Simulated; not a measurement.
# GaN monolayer under uniaxial strain along the armchair direction, normal to a, with the width clamped

Aim: how do the optical modes of GaN monolayer shift and split under this strain?

Program: an electronic-structure code. Level of theory: DFT PBE, scalar-relativistic, plane waves, PAW; PAW set soft_1. Results are calculated unless marked as measured.

**1. Set-up**

The cell holds 2 atoms: 1 Ga and 1 N. Cell: a = 3.250 Å, b = 3.250 Å, c = 23.800 Å, α = 90.0°, β = 90.0°, γ = 120.0°. Vacuum lies along c. The height across the vacuum is the one that the program set for its solve, not the one typed.

Coordinates:

```
Ga N
1.0
     3.25000    0.00000    0.00000
    -1.62500    2.81458    0.00000
     0.00000    0.00000   23.80000
Ga N
1 1
Cartesian
  0.0000 1.8764 10.0000
  1.6250 0.9382 10.0000
```

**2. Relaxation**

The cell and atoms are relaxed, since residual forces and stress would shift the frequencies. The program lengthens the typed cell of 20.0 Å along the normal to 23.8 Å, as its cut-off of the electrostatics needs, and moves no atom.

File input.yaml:

```yaml
crystal:
  lattice:
    - [3.25, 0.0, 0.0]
    - [-1.625, 2.81458, 0.0]
    - [0.0, 0.0, 20.0]
  atoms:
    - { symbol: Ga, position: [0.333333, 0.666667, 0.5] }
    - { symbol: "N", position: [0.666667, 0.333333, 0.5] }
  periodic: [true, true, false]
kpoints:
  mp_grid: { grid: [9, 9, 1] }
hamiltonian:
  xc: pbe
  pseudopotentials: { kind: paw, paw: { folder: soft_1 } }
scf:
  occupations: { method: gaussian, width: 0.02 }
output:
  forces: true
  stress: true
  eigenvalues: true
  write_density: true
  write_potential: true
  elf: true
  volumetric_format: npy
relax:
  adjacent_minimum: "off"
  f_tol: 0.005
  max_steps: 80
  cell: { stress_2d_tol: 0.02 }
```

Run with:

```
$ dft run input.yaml --threads 4 --pin off --max-ram 16384MiB --backend cpu --events-out ev --progress --plain --runs-dir out
```

Numbers of over 12 decimals in the logs are rounded to 6 here.

Log:

```text
Warning: crystal.periodic: the lattice vector that does not repeat stood 0.000° off the slab's normal, 20.000 Å along it as the deck builds it. The run solves the slab on a vector along the normal, 23.800 Å long, with every atom where it was (on the deck's vector they left 20.00 Å outside them, and the widest stretch free of ions among them is 0.00 Å). A fractional position that the run reports is one of the run's ce [...]
Warning: the atoms were moved onto the symmetric positions of the space group found under crystal.symmetry.tolerance 1.0e-5 (fractional; no operation is sought that the atoms, as they stand in a round, miss by more than twice it, and no atom is moved by as much as it), and the run uses the moved positions. Before a round's move an operation carried an atom to 3.25e-6 Å from where it should land, the largest such dist [...]
crystal.periodic: the lattice vector that does not repeat stood 0.000° off the slab's normal, 20.000 Å along it as the deck builds it. The run solves the slab on a vector along the normal, 23.800 Å long, with every atom where it was (on the deck's vector they left 20.00 Å outside them, and the widest stretch free of ions among them is 0.00 Å). A fractional position that the run reports is one of the run's cell, which [...]
Engine: dft, x86_64-unknown-linux-gnu
Pseudopotentials: kind: paw
Pseudopotential: Ga, paw, valence charge 13, recommended cutoff 420 eV (normal), soft_1/Ga.paw
Pseudopotential: N, paw, valence charge 5, recommended cutoff 420 eV (normal), soft_1/N.paw
Functional definition: PBE
  parameter kappa = 0.804
  parameter beta = 0.066725
  exchange = pbe_x(kappa = kappa, mu = beta*pi^2/3)
  correlation = pbe_c(beta = beta)
Crystal: 2 atoms, lattice volume = 217.708 Å³
Basis set: ecut = 420 eV, 4279 PW (Γ), exchange–correlation on 48×48×320 points (8 copies of the dense FFT grid, shifted against one another)
Bands: 13, of which v1, the nominal top of the filled ones, is band 9 counted from 1 (8 counted from 0)
Symmetry: 12 space group operations
Space group: P-6m2 (ITA 187), of the structure as read, at distance tolerance 6.0e-5 Å
k-points: 12 of 81 (time reversal used)
Non-local potential: Ga, projectors of the file, l = 0: 2, l = 1: 2, l = 2: 3, l = 3: 1
Non-local potential: N, projectors of the file, l = 0: 2, l = 1: 2, l = 2: 1
PAW form: soft (Blöchl's): semilocal exchange-correlation on the pseudo side does not see the compensation charge
PAW one-centre angular grid: Ga, 590 points (default); XC on 64 Gauss nodes
PAW one-centre angular grid: N, 110 points (default); XC on 64 Gauss nodes
Initial density: superposition of atomic densities (neutral atoms: chi_scale 0, normalization atom)
Initial wavefunctions: pseudopotential atomic-orbital guess
Functional: x = pbe(κ = 0.804, μ = 0.219515), c = pbe(β = 0.066725)
SCF iter   1: F=—  HF=-4169.934122 eV  |F-HF|=—  |Δ(HF+E_count)|=         —  Δρ=5.94e-2  dr2=1.00e1  ethr=3.10e-3  ⟨swp⟩=8.4  Hψ=1268  notcnv=0
preconditioner: auto → none  [insulator: Δε(μ)=4.047 eV  Ē_g=16.739 eV  σ=0.020 eV  W_gap=1.00  n_scr=12 (ndim 8)  ℏωp=10.7 eV  f_vac=0.789  D(μ)=0.00/eV (n_scr^D=0)  ε∞_Penn≈1.4]
SCF iter   2: F=—  HF=-4168.295402 eV  |F-HF|=—  |Δ(HF+E_count)|=    1.64e0  Δρ=4.73e-2  dr2=4.37e0  ethr=3.10e-3  ⟨swp⟩=4.2  Hψ=523  notcnv=0
SCF iter   3: F=—  HF=-4167.213937 eV  |F-HF|=—  |Δ(HF+E_count)|=    1.08e0  Δρ=9.58e-3  dr2=1.20e-1  ethr=3.10e-3  ⟨swp⟩=3.1  Hψ=457  notcnv=0
SCF iter   4: F=—  HF=-4167.213664 eV  |F-HF|=—  |Δ(HF+E_count)|=   2.73e-4  Δρ=3.79e-3  dr2=2.98e-2  ethr=6.68e-4  ⟨swp⟩=4.9  Hψ=411  notcnv=0
SCF iter   5: F=—  HF=-4167.198934 eV  |F-HF|=—  |Δ(HF+E_count)|=   1.47e-2  Δρ=1.34e-3  dr2=5.47e-3  ethr=1.66e-4  ⟨swp⟩=2.9  Hψ=367  notcnv=0
SCF iter   6: F=—  HF=-4167.197567 eV  |F-HF|=—  |Δ(HF+E_count)|=   1.37e-3  Δρ=6.94e-4  dr2=1.23e-3  ethr=3.04e-5  ⟨swp⟩=3.2  Hψ=256  notcnv=0
SCF iter   7: F=—  HF=-4167.197201 eV  |F-HF|=—  |Δ(HF+E_count)|=   3.66e-4  Δρ=8.90e-5  dr2=1.60e-5  ethr=6.81e-6  ⟨swp⟩=3.3  Hψ=315  notcnv=0
SCF iter   8: F=—  HF=-4167.197179 eV  |F-HF|=—  |Δ(HF+E_count)|=   2.16e-5  Δρ=1.40e-5  dr2=2.37e-7  ethr=8.91e-8  ⟨swp⟩=2.8  Hψ=286  notcnv=0
SCF iter   9: F=-4167.197179 eV  HF=-4167.197179 eV  |F-HF|=7.12e-8  |Δ(HF+E_count)|=   1.11e-7  Δρ=6.89e-6  dr2=5.49e-8  ethr=5.56e-10  ⟨swp⟩=14.4  Hψ=1685  notcnv=0
SCF 1 converged in 9 iterations: F = -4167.197179 eV  dr2 = 5.49e-8
  greatest PAW one-centre occupation: 0.996 electrons in one spin orbital (limit 2), on the Ga atom at site 0 (counted from 0), in its partial waves of l = 2
relax step   1: F+E_penalty+E_count = -4167.19717898 eV  Δ(F+E_penalty+E_count) = +0.000e0 eV  max|allowed force component| = 8.327e-17 eV/Å  Δτ_max = 0.0000 Å  P = -2.150 N/m  Ω = 217.708 Å³  fix = [c, alpha, beta]  reactions: c -0.000 N/m  (9 SCF iters, dr2 threshold 1.00e-7 eV, accepted)
Crystal: 2 atoms, lattice volume = 215.182 Å³
Basis set: ecut = 420 eV, 4255 PW (Γ), exchange–correlation on 48×48×320 points (8 copies of the dense FFT grid, shifted against one another)
Initial density: handed on by an earlier stage of this run
Initial wavefunctions: those handed on with the density
iter 1 solved again at ethr=2.49e-5 eV; its pass at ethr=3.10e-3 eV (dr2=4.49e-3 eV) is discarded
SCF iter   1: F=—  HF=-4167.209674 eV  |F-HF|=—  |Δ(HF+E_count)|=         —  Δρ=1.28e-3  dr2=4.58e-3  ethr=2.49e-5  ⟨swp⟩=1.7  Hψ=1050  notcnv=0
preconditioner: auto → none  [insulator: Δε(μ)=2.082 eV  Ē_g=16.039 eV  σ=0.020 eV  W_gap=1.00  n_scr=12 (ndim 8)  ℏωp=10.7 eV  f_vac=0.817  D(μ)=0.00/eV (n_scr^D=0)  ε∞_Penn≈1.4]
SCF iter   2: F=—  HF=-4167.209034 eV  |F-HF|=—  |Δ(HF+E_count)|=   6.40e-4  Δρ=1.03e-3  dr2=2.18e-3  ethr=2.49e-5  ⟨swp⟩=3.3  Hψ=349  notcnv=0
SCF iter   3: F=—  HF=-4167.208505 eV  |F-HF|=—  |Δ(HF+E_count)|=   5.29e-4  Δρ=1.67e-4  dr2=3.09e-5  ethr=1.21e-5  ⟨swp⟩=2.8  Hψ=257  notcnv=0
SCF iter   4: F=—  HF=-4167.208481 eV  |F-HF|=—  |Δ(HF+E_count)|=   2.39e-5  Δρ=4.42e-5  dr2=2.29e-6  ethr=1.72e-7  ⟨swp⟩=2.8  Hψ=315  notcnv=0
iter 5 did not close the SCF: its close was put off until two iterations running show no level that it waits for move by more than its bar (scf_convergence_deferred on its scf_iter line)
SCF iter   5: F=-4167.208480 eV  HF=-4167.208480 eV  |F-HF|=4.91e-8  |Δ(HF+E_count)|=   6.79e-7  Δρ=9.36e-6  dr2=1.09e-7  ethr=1.11e-9  ⟨swp⟩=15.5  Hψ=1747  notcnv=0
SCF iter   6: F=-4167.208480 eV  HF=-4167.208480 eV  |F-HF|=1.24e-8  |Δ(HF+E_count)|=   8.36e-8  Δρ=2.64e-6  dr2=1.61e-8  ethr=6.06e-10  ⟨swp⟩=8.7  Hψ=1208  notcnv=0
SCF 2 converged in 6 iterations: F = -4167.208480 eV  dr2 = 1.61e-8
relax step   2: F+E_penalty+E_count = -4167.20848033 eV  Δ(F+E_penalty+E_count) = -1.130e-2 eV  max|allowed force component| = 6.476e-17 eV/Å  Δτ_max = 0.0000 Å  P = -1.107 N/m  Ω = 215.182 Å³  energy of the carried Pulay correction = +4.711e-4 eV  fix = [c, alpha, beta]  reactions: c -0.000 N/m  (6 SCF iters, dr2 threshold 2.00e-7 eV, accepted)
Crystal: 2 atoms, lattice volume = 212.550 Å³
Basis set: ecut = 420 eV, 4207 PW (Γ), exchange–correlation on 48×48×320 points (8 copies of the dense FFT grid, shifted against one another)
iter 1 solved again at ethr=2.85e-5 eV; its pass at ethr=3.10e-3 eV (dr2=5.12e-3 eV) is discarded
SCF iter   1: F=—  HF=-4167.213961 eV  |F-HF|=—  |Δ(HF+E_count)|=         —  Δρ=1.37e-3  dr2=5.15e-3  ethr=2.85e-5  ⟨swp⟩=1.5  Hψ=1049  notcnv=0
preconditioner: auto → none  [insulator: Δε(μ)=2.197 eV  Ē_g=16.089 eV  σ=0.020 eV  W_gap=1.00  n_scr=12 (ndim 8)  ℏωp=10.8 eV  f_vac=0.817  D(μ)=0.00/eV (n_scr^D=0)  ε∞_Penn≈1.5]
SCF iter   2: F=—  HF=-4167.213203 eV  |F-HF|=—  |Δ(HF+E_count)|=   7.58e-4  Δρ=1.08e-3  dr2=2.35e-3  ethr=2.85e-5  ⟨swp⟩=3.2  Hψ=358  notcnv=0
SCF iter   3: F=—  HF=-4167.212623 eV  |F-HF|=—  |Δ(HF+E_count)|=   5.80e-4  Δρ=1.80e-4  dr2=3.44e-5  ethr=1.30e-5  ⟨swp⟩=2.6  Hψ=248  notcnv=0
SCF iter   4: F=—  HF=-4167.212610 eV  |F-HF|=—  |Δ(HF+E_count)|=   1.33e-5  Δρ=3.60e-5  dr2=1.41e-6  ethr=1.91e-7  ⟨swp⟩=2.8  Hψ=311  notcnv=0
SCF iter   5: F=-4167.212610 eV  HF=-4167.212609 eV  |F-HF|=6.07e-8  |Δ(HF+E_count)|=   2.78e-7  Δρ=8.94e-6  dr2=9.19e-8  ethr=1.11e-9  ⟨swp⟩=15.5  Hψ=1718  notcnv=0
SCF 3 converged in 5 iterations: F = -4167.212610 eV  dr2 = 9.19e-8
  Residual-converged pass: ⟨swp⟩=1.1  Hψ=205  notcnv=0  max |occ|·‖R‖ = 7.0e-9 eV (tolerance 1.0e-8 eV)  dr2=9.19e-8  dr2_onsite=3.01e-8  max |Δocc| = 0.0e0
relax step   3: F+E_penalty+E_count = -4167.21260952 eV  Δ(F+E_penalty+E_count) = -4.129e-3 eV  max|allowed force component| = 8.327e-17 eV/Å  Δτ_max = 0.0000 Å  P = +0.071 N/m  Ω = 212.550 Å³  energy of the carried Pulay correction = +9.678e-4 eV  fix = [c, alpha, beta]  reactions: c +0.000 N/m  (5 SCF iters, dr2 threshold 2.00e-7 eV, accepted)
[...]
relax step   4: F+E_penalty+E_count = -4167.21259522 eV  Δ(F+E_penalty+E_count) = +1.431e-5 eV  max|allowed force component| = 4.626e-17 eV/Å  Δτ_max = 0.0000 Å  P = +0.001 N/m  Ω = 212.698 Å³  energy of the carried Pulay correction = +9.397e-4 eV  fix = [c, alpha, beta]  reactions: c +0.000 N/m  (4 SCF iters, dr2 threshold 1.25e-8 eV, accepted)
Initial wavefunctions: pseudopotential atomic-orbital guess (no wavefunctions were taken with the density)
iter 1 solved again at ethr=7.37e-8 eV; its pass at ethr=3.10e-3 eV (dr2=1.33e-5 eV) is discarded
SCF iter   1: F=—  HF=-4167.211833 eV  |F-HF|=—  |Δ(HF+E_count)|=         —  Δρ=2.86e-5  dr2=2.72e-7  ethr=7.37e-8  ⟨swp⟩=5.2  Hψ=1838  notcnv=0
preconditioner: auto → none  [insulator: Δε(μ)=2.154 eV  Ē_g=16.044 eV  σ=0.020 eV  W_gap=1.00  n_scr=12 (ndim 8)  ℏωp=10.8 eV  f_vac=0.818  D(μ)=0.00/eV (n_scr^D=0)  ε∞_Penn≈1.5]
SCF iter   2: F=—  HF=-4167.211814 eV  |F-HF|=—  |Δ(HF+E_count)|=   1.96e-5  Δρ=1.68e-5  dr2=1.71e-7  ethr=1.51e-9  ⟨swp⟩=2.7  Hψ=280  notcnv=0
SCF iter   3: F=—  HF=-4167.211814 eV  |F-HF|=—  |Δ(HF+E_count)|=   2.37e-7  Δρ=8.27e-6  dr2=1.38e-7  ethr=9.52e-10  ⟨swp⟩=2.8  Hψ=285  notcnv=0
SCF iter   4: F=—  HF=-4167.211814 eV  |F-HF|=—  |Δ(HF+E_count)|=   3.52e-8  Δρ=1.35e-6  dr2=2.31e-9  ethr=7.65e-10  ⟨swp⟩=2.8  Hψ=278  notcnv=0
SCF iter   5: F=—  HF=-4167.211814 eV  |F-HF|=—  |Δ(HF+E_count)|=  3.91e-11  Δρ=4.62e-7  dr2=1.54e-10  ethr=1.28e-11  ⟨swp⟩=3.1  Hψ=300  notcnv=0
SCF iter   6: F=—  HF=-4167.211814 eV  |F-HF|=—  |Δ(HF+E_count)|=  2.06e-10  Δρ=9.75e-8  dr2=8.65e-12  ethr=1.00e-12  ⟨swp⟩=3.0  Hψ=308  notcnv=0
SCF iter   7: F=-4167.211814 eV  HF=-4167.211814 eV  |F-HF|=1.82e-12  |Δ(HF+E_count)|=  2.73e-12  Δρ=6.04e-9  dr2=3.78e-14  ethr=1.00e-12  ⟨swp⟩=8.8  Hψ=975  notcnv=0
SCF 5 converged in 7 iterations: F = -4167.211814 eV  dr2 = 3.78e-14
relax step   5: F+E_penalty+E_count = -4167.21181397 eV  Δ(F+E_penalty+E_count) = +7.813e-4 eV  max|allowed force component| = 4.163e-17 eV/Å  Δτ_max = 0.0000 Å  P = -0.016 N/m  Ω = 212.698 Å³  fix = [c, alpha, beta]  reactions: c -0.000 N/m  stress off target by 1.63e-2 N/m on what of the cell is left free  SCF on the basis re-selected at this cell (its energy is not comparable with the rows above)  (7 SCF iters)
basis re-selected at this cell: Δ(F+E_penalty+E_count) = +7.813e-4 eV, ΔP = -0.017 N/m vs the last step (what re-selecting the basis moved, of the pressure what is left beyond the Pulay correction that the steps carried, after the strain that the cell walked since its last selection, with what the two solves' SCF thresholds leave and, on support functions, any second-order correction that the steps lacked; it is no m [...]
WARN: The output density's exchange-correlation potential varies sharply where the density is thin. Do not read a vacuum level from v_tot or v_xc, or from such a field of the output density. On a cell that repeats whose density bears no net charge and no dipole along the vacuum's axis use v_es (v_loc + v_h of the components); under efield.dipole_correction with no amplitude use v_es + v_field, which holds any externa [...]
SCF converged after 7 iterations
Free energy (F): -4167.211814 eV
Harris-Foulkes:  -4167.211814 eV  (|F-HF|=1.82e-12)
Internal energy: -4167.211814 eV  (E = F + TS)
E sigma→0 (E₀):  -4167.211814 eV
Fermi energy:    -4.216990 eV
--- Per-component energies (eV) ---
  E_band       = -269.330848
  E_kinetic    = 238.250305
  E_local      = -19275.599194  (includes V_loc(G=0)·N_el)
  E_nonlocal   = -55.985969
  E_hartree    = 9692.652846
  E_xc         = -121.204804
  E_vxc        = -129.223971  (∫ρ·V_xc dr)
  E_paw        = -2122.311914  (= ΣΔE_a)
  E_vpaw       = -432.078361  (= ΣTr[D̂ρ^β])
  E_aug_tail   = 0.000660  (compensation charges beyond the density's cutoff)
  E_ewald      = 7476.986255
  E_smearing   = -0.000000  (= −TS)
  E_closure    = -0.000000  (closes the sum)
  Σ components = -4167.211814   (vs F -4167.211814, Δ=0.00e0)
--- Forces (eV/Å), atoms counted from 1 ---
  atom   1  Ga     0.00000000     0.00000000     0.00000000
  atom   2  N      0.00000000     0.00000000     0.00000000
  max |Σ_I F_I| component: 1.39e-16 eV/Å
--- 2D stress c σ (N/m, compression-positive) ---
       -0.016299       0.000000       0.000000
       -0.000000      -0.016299       0.000000
        0.000000       0.000000       0.000000
  P = ½ c Tr σ = -0.0163 N/m
--- Band table (eV; the first three rows and the last of 12) ---
  k-point 0: bands = [... 5 lower, -17.7573, -7.8611, -5.5931, -5.5931, -3.1400, -0.5276 (-0.5305°), -0.1467, 0.5901]
  k-point 1: bands = [... 5 lower, -17.6900, -7.6679, -6.5993, -5.8371, -2.4227, -0.3627 (-0.3647°), 0.1566, 0.7865]
  k-point 2: bands = [... 5 lower, -17.4708, -8.3587, -7.1258, -6.4022, -1.3760, -0.0093 (-0.0096°), 0.9264, 1.3383]
  k-point 11: bands = [... 5 lower, -16.2249, -10.8422, -9.5336, -5.2941, -0.2264, 2.0853, 3.5789, 4.0451]
  ° read free of the cell's end (the report's vacuum.weakly_bound_levels)
--- Relaxed structure (4 steps of the walk, 4 accepted, 1 SCFs on fresh bases) ---
  F+E_penalty+E_count = -4167.21181397 eV   max|allowed force component| = 4.163e-17 eV/Å   (the final SCF, on the basis selected at the relaxed cell)
  cell:  # Å, volume = 212.6983 Å³
    - [3.212389, 0.0, 0.0]
    - [-1.606195, 2.782011, 0.0]
    - [0.0, 0.0, 23.8]
  atoms:
    - { symbol: Ga, position: [0.333333, 0.666667, 0.420168] }
    - { symbol: N, position: [0.666667, 0.333333, 0.420168] }
```

Elapsed: 3 s, on 4 threads of AMD EPYC 9R45, shared host; peak memory 0.53 GiB; 9.8 s of CPU time.

Step by step:

```tsv
step	energy less that of the first step (eV)	largest force component (eV/Å)	volume (Å³)
1	0.0000	0.0000	217.71
2	-0.0113	0.0000	215.18
3	-0.0154	0.0000	212.55
4	-0.0154	0.0000	212.70
5*	-0.0146	0.0000	212.70
```

Relaxation steps marked * repeat the geometry before them on a plane-wave basis chosen anew for their cell, so energy and pressure can jump there.

The run keeps the 12 symmetry operations that it works with, so distortions that break them were not tested.

```tsv
cell as run	before	after	change
a (Å)	3.250	3.212	-1.2 %
b (Å)	3.250	3.212	-1.2 %
```

Final coordinates:

```xyz
2
Lattice="3.2124 0.0000 0.0000 -1.6062 2.7820 0.0000 0.0000 0.0000 23.8000" Properties=species:S:1:pos:R:3
Ga    0.0000    1.8547   10.0000
N     1.6062    0.9273   10.0000
```

Numbers from this step:

```
gap on the k-mesh : 2.154 eV
area per atom     : 4.468 Å²
```

Valence density in the ab plane at fractional z = 0.420, with atoms of Ga and N within 0.2 Å of it. It is the smooth field of the valence electrons, not physical close to the nuclei.

Ten steps, logarithmic in the rise over the least value, from '_' (0 e/Å³) to '@' (45 e/Å³):
```
__________....::::::....__________
________..::::----::::..__________
______..::--++**++--::..__________
____..::==**%%%%**==::..__________
....::--**@@@@@@**--::......____..
....::++%%@@@@%%++::..............
..::--**%%@@%%**--::..::::::::::::
::::--++****++--::::::::------::::
::::::--==--::::::::--========--::
....::::::::....::--==========--::
..............::::============::::
..________....::--==========--::..
__________....::--========--::....
____________..::--======--::..____
____________..::::----::::..______
__________....::::::::::....______
__________......::::......________
```
Columns run along a (3.2 Å), rows up along b (3.2 Å). Atoms in or near the plane, at fractional coordinates: Ga at (0.33, 0.67), N at (0.67, 0.33).

Electrostatic potential energy in the ab plane at fractional z = 0.420, with atoms of Ga and N within 0.2 Å of it. With pseudopotentials it is smooth inside the atoms' cores, unlike the true potential.

Values in eV, 14 rows by 14 columns, each cell a mean:
```
 -2  -3  -5  -9 -13 -13 -10 -11 -14 -13  -8  -5  -3  -2
 -3  -5 -10 -13  -7   5   8   2  -9 -15  -9  -5  -3  -2
 -5  -9 -13  -3  16  30  28  13  -5 -14  -8  -4  -3  -3
 -7 -13  -6  16  35  40  35  15  -7 -13  -7  -4  -3  -4
-11 -11   6  32  40  40  30   5 -12 -11  -6  -5  -5  -6
-14  -8  12  32  37  31  10  -9 -14 -12 -17 -19 -15 -10
-15  -9   6  18  18   5  -8 -14 -18 -30 -38 -37 -28 -16
-14 -13  -6  -2  -5 -11 -14 -19 -34 -50 -53 -48 -33 -17
-12 -14 -14 -14 -13 -12 -14 -30 -50 -56 -57 -49 -29 -12
 -7  -9 -10  -9  -7  -7 -19 -40 -55 -56 -53 -38 -17  -7
 -4  -5  -5  -4  -4  -7 -22 -40 -51 -51 -38 -20  -7  -4
 -3  -3  -3  -3  -3  -7 -18 -31 -36 -31 -18  -7  -3  -3
 -2  -2  -2  -3  -4  -7 -12 -18 -19 -13  -7  -4  -3  -2
 -2  -2  -3  -4  -6 -11 -14 -15 -14 -10  -6  -4  -3  -2
```
Columns run along a (3.2 Å; values clipped at the 3rd and 97th percentile), rows up along b (3.2 Å). Atoms in or near the plane, at fractional coordinates: Ga at (0.33, 0.67), N at (0.67, 0.33).

ELF in the ab plane at fractional z = 0.420, with atoms of Ga and N within 0.2 Å of it. It is the smooth field of the valence electrons, not physical close to the nuclei.

Values, 14 rows by 14 columns, each cell a mean:
```
0.05 0.08 0.14 0.21 0.26 0.27 0.26 0.26 0.27 0.26 0.20 0.14 0.08 0.05
0.11 0.14 0.19 0.21 0.18 0.13 0.11 0.14 0.20 0.22 0.18 0.14 0.11 0.10
0.21 0.20 0.21 0.16 0.07 0.03 0.03 0.07 0.17 0.23 0.21 0.23 0.23 0.23
0.31 0.24 0.18 0.07 0.05 0.07 0.02 0.07 0.19 0.26 0.35 0.42 0.44 0.42
0.39 0.25 0.12 0.03 0.10 0.15 0.03 0.13 0.27 0.42 0.61 0.65 0.65 0.61
0.45 0.24 0.09 0.03 0.01 0.03 0.11 0.27 0.49 0.72 0.76 0.75 0.77 0.72
0.46 0.24 0.12 0.06 0.07 0.13 0.27 0.51 0.74 0.76 0.68 0.70 0.79 0.77
0.45 0.26 0.18 0.15 0.18 0.28 0.50 0.74 0.76 0.51 0.37 0.57 0.79 0.77
0.40 0.26 0.22 0.22 0.26 0.44 0.71 0.77 0.51 0.14 0.16 0.53 0.78 0.73
0.33 0.21 0.19 0.22 0.37 0.64 0.76 0.65 0.30 0.11 0.33 0.66 0.76 0.62
0.22 0.14 0.15 0.24 0.46 0.68 0.75 0.66 0.50 0.49 0.66 0.73 0.65 0.45
0.11 0.09 0.12 0.26 0.48 0.69 0.77 0.78 0.76 0.77 0.75 0.65 0.47 0.26
0.05 0.05 0.11 0.25 0.47 0.65 0.74 0.78 0.78 0.73 0.63 0.46 0.26 0.11
0.03 0.05 0.12 0.24 0.37 0.46 0.53 0.55 0.53 0.46 0.37 0.25 0.12 0.05
```
Columns run along a (3.2 Å), rows up along b (3.2 Å). Atoms in or near the plane, at fractional coordinates: Ga at (0.33, 0.67), N at (0.67, 0.33).

(Part 1 of 2 ends here.)

[Logs are printed without paths, hosts, clocks, repeated set-up lines and the standing remarks that a program may print on its own settings, such as how far it seeks lower states.]

[Hosts, paths, dates, database ids (printed as entryN), source tags and the programs' standing remarks are cut or masked in the printed files.]
